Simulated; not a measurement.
**Tl2Se (model cell, started as antifluorite): phonon inputs changed**

Aim: a phonon run on Tl2Se (model cell, started as antifluorite) at the usual settings, then tests of other inputs against it.

Program: an electronic-structure code. Level of theory: DFT PBE, scalar-relativistic, plane waves, PAW. Results are calculated unless marked as measured.

Report form: the programs' logs are mostly left out.

The structure was built from a prototype and need not be the compound's stable phase.

## 1. The starting structure

It takes space group Fm-3m (No. 225, cubic). The conventional cell has a = 7.574 Å, b = 7.574 Å, c = 7.574 Å, α = 90.00°, β = 90.00°, γ = 90.00°. Nearest to Se lie 8 Tl at 3.28 Å. Tl has 4 Se at 3.28 Å nearest. Farther neighbours and most contacts between anions are not listed.

As a file:

```cif
data_structure
_symmetry_space_group_name_H-M 'P 1'
_symmetry_Int_Tables_number 1
_cell_length_a 5.3558
_cell_length_b 5.3558
_cell_length_c 5.3558
_cell_angle_alpha 60.000
_cell_angle_beta 60.000
_cell_angle_gamma 60.000
_cell_volume 108.63
loop_
_atom_site_label
_atom_site_type_symbol
_atom_site_fract_x
_atom_site_fract_y
_atom_site_fract_z
_atom_site_occupancy
Se1 Se 0.00000 0.00000 0.00000 1
Tl2 Tl 0.25000 0.25000 0.25000 1
Tl3 Tl 0.75000 0.75000 0.75000 1
```

## 2. Zone-centre response

The cell comes from relaxations at this level that are not shown. The zone centre comes first: it holds the modes that light can see, as far as symmetry allows. No field response is asked.

Input file input.yaml:

```yaml
crystal:
  lattice:
    - [0.0, 3.7870920244, 3.7870920244]
    - [3.7870920244, 0.0, 3.7870920244]
    - [3.7870920244, 3.7870920244, 0.0]
  atoms:
    - { symbol: Se, position: [0.0, 0.0, 0.0] }
    - { symbol: Tl, position: [0.25, 0.25, 0.25] }
    - { symbol: Tl, position: [0.75, 0.75, 0.75] }
kpoints:
  mp_grid: { grid: [8, 8, 8] }
hamiltonian:
  xc: pbe
scf:
  occupations: { method: gaussian, width: 0.02 }
output:
  eigenvalues: true
phonons:
  method: dfpt
```

Run with:

```console
> dft run input.yaml --threads 4 --pin off --max-ram 7168MiB --backend cpu --events-out ev --progress --plain --runs-dir out
```

Wall time 10 s (4 threads of Arm Neoverse V2, shared host); peak memory 0.83 GiB.

This step gave:

```
volume per atom                                         : 36.21 Å³
gap on the k-mesh                                       : 0.1492 eV
sum-rule residual before enforcement                    : 6.06e-5 eV/Å²
point group                                             : m-3m
highest optical mode at the zone centre (no LO-TO term) : 76.01 cm⁻¹
lowest optical zone-centre mode                         : 52.8 cm⁻¹
```

Without the LO-TO term. Patterns of degenerate modes are one choice out of their space. The modes at Γ (shares of kinetic energy by element, %):

```
mode  frequency (cm⁻¹)  symmetry  Se %  Tl %
   1               0.0  acoustic    16    84
   2               0.0  acoustic    16    84
   3               0.0  acoustic    16    84
   4              52.8       T2g     0   100
   5              52.8       T2g     0   100
   6              52.8       T2g     0   100
   7              76.0       T1u    84    16
   8              76.0       T1u    84    16
   9              76.0       T1u    84    16
```

Displacements in mode 6 (52.8 cm⁻¹), the largest set to 1:
```
Se1  0.00  0.00  0.00
Tl2  0.00 -0.94 -1.00
Tl3  0.00  0.94  1.00
```

Displacements in mode 7 (76.0 cm⁻¹), the largest set to 1:
```
Se1  0.00  1.00  0.00
Tl2  0.00 -0.19  0.00
Tl3  0.00 -0.19  0.00
```

Before it was imposed, the acoustic sum rule was missed by 6.1e-5 eV/Å². Small misses are needed for a sound result but don't prove that mesh and cutoff are converged. The lowest optical mode is real, 52.8 cm⁻¹.

## 3. Phonons on a q mesh

Stability and thermal properties need the whole zone. Linear response on a 2×2×2 q mesh gives force constants as far as a supercell of that size would.

input.yaml, as its differences from that of step 2:

```diff
@@ -19 +19,8 @@
   method: dfpt
+  qmesh: [2, 2, 2]
+  temperatures: { t_max: 1000, t_step: 50 }
+  qpath:
+    path:
+      - [[0.0, 0.0, 0.0], [0.5, 0.0, 0.5], [0.625, 0.25, 0.625]]
+      - [[0.375, 0.375, 0.75], [0.0, 0.0, 0.0], [0.5, 0.5, 0.5], [0.5, 0.25, 0.75], [0.5, 0.0, 0.5]]
+    npoints: 10
```

Run time: 93 s. Hardware: 4 threads; peak memory 1.2 GiB; 6 min of CPU time.

Numbers from this step:

| Property | Result |
| --- | --- |
| sum-rule residual before enforcement | 6.28e-5 eV/Å² |
| lowest frequency on the path | -36.28 cm⁻¹ |
| highest frequency on the path or at a solved wavevector | 103.1 cm⁻¹ |
| lowest mode on the q mesh (acoustic modes at Γ apart) | -36.28 cm⁻¹ |

Frequencies (cm⁻¹) solved at each irreducible wavevector; negative means imaginary. Frequencies by wavevector, by row:

```csv
q in reciprocal lattice units,star,mode 1,mode 2,mode 3,mode 4,mode 5,mode 6,mode 7,mode 8,mode 9
0 0 0,1,0,0,0,52.8,52.8,52.8,76,76,76
0 0 -0.5,4,21,21,45.5,45.5,46.7,58.2,73.3,75,75
0 -0.5 -0.5,3,-36.3,-36.3,30,32.6,32.6,64.2,64.3,64.3,103.1
```

Symmetry leaves 3 wavevectors to solve. The lowest mode among them, the acoustic zeros apart, lies at q = (0, -0.5, -0.5) and is imaginary, 36.3i cm⁻¹, so the energy falls along it.

## 4. Test: finite displacements in the unit cell alone

The change under test: finite displacements in the unit cell alone. Against the base run the input also has a cap on SCF iterations.

input.yaml, the sections that differ from step 3:

```yaml
scf:
  occupations: { method: gaussian, width: 0.02 }
  max_iter: 50
phonons:
  method: fd
# crystal, kpoints, hamiltonian, output: as in step 3
```

Run time: 0.01 s. Hardware: 4 threads; peak memory 0.12 GiB.

The input was rejected at the start.

The program's message: “Error: invalid value for `phonons.supercell`: required by the finite-displacement method on a deck with neither qmesh nor qpoints — the diagonal repeat sets the real-space truncation of the force cons …”

The fault put into the input: finite displacements without a supercell.

## 5. Test: a typed displacement of 0.002 Å

The change under test: a typed displacement of 0.002 Å. A short step drowns in force noise and a long one picks up anharmonic terms. Against the base run the input also has finite displacements, to which this key belongs, in place of linear response, in a 2×2×2 supercell.

input.yaml, the sections that differ from step 4:

```yaml
scf:
  occupations: { method: gaussian, width: 0.02 }
phonons:
  method: fd
  supercell: [2, 2, 2]
  temperatures: { t_max: 1000, t_step: 50 }
  qpath:
    path:
      - [[0.0, 0.0, 0.0], [0.5, 0.0, 0.5], [0.625, 0.25, 0.625]]
      - [[0.375, 0.375, 0.75], [0.0, 0.0, 0.0], [0.5, 0.5, 0.5], [0.5, 0.25, 0.75], [0.5, 0.0, 0.5]]
    npoints: 10
  amplitude: 0.002
# crystal, kpoints, hamiltonian, output: as in step 4
```

It took 72 s on 4 threads; peak memory 4 GiB.

The run was cut off at its time limit.

The program's message: “Warning: rende”

## 6. Test: Fermi-Dirac smearing 0.025 eV

The change under test: Fermi-Dirac smearing 0.025 eV. Smearing changes how the states near the Fermi level or the gap screen a displacement.

input.yaml, as its differences from that of step 5:

```diff
@@ -14,3 +14,3 @@
 scf:
-  occupations: { method: gaussian, width: 0.02 }
+  occupations: { method: fermi_dirac, width: 0.025 }
 output:
@@ -18,4 +18,4 @@
 phonons:
-  method: fd
-  supercell: [2, 2, 2]
+  method: dfpt
+  qmesh: [2, 2, 2]
   temperatures: { t_max: 1000, t_step: 50 }
@@ -26,2 +26 @@
     npoints: 10
-  amplitude: 0.002
```

Elapsed: 60 s, on 4 threads; peak memory 1.2 GiB.

The run was cut off at the time limit after its SCF cycle had converged; no result of it is taken.

The program's message: “Warning: rende”

## 7. Summary of results

```yaml
highest_optical_mode_at_the_zone_centre_no_lo_to_term_base: 76.0 cm⁻¹
lowest_optical_zone_centre_mode_base: 52.8 cm⁻¹
```

In words: With finite displacements in the unit cell alone the run was refused at the start: finite displacements without a supercell. With a typed displacement of 0.002 Å the run was stopped at its time limit after 72 s, which says nothing on the setting. With Fermi-Dirac smearing 0.025 eV the run was stopped at its time limit after 60 s, which says nothing on the setting. The base run itself has imaginary modes: it ran to its end, but the structure is not a minimum. Where the field response was not run the interpolation lacks the dipole term, so the LO-TO splitting is missing from branches, density of states and sums. Spin-orbit coupling is left out, which can matter for the heavy elements here. The starting cell was built on a prototype and not taken from a measurement, so the phase need not exist. These are harmonic frequencies at zero temperature: anharmonic shifts, linewidths and thermal expansion are left out.

[Logs are printed without paths, hosts, clocks, repeated set-up lines and the standing remarks that a program may print on its own settings, such as how far it seeks lower states.]

[Hosts, paths, dates, database ids (printed as entryN), source tags and the programs' standing remarks are cut or masked in the printed files.]
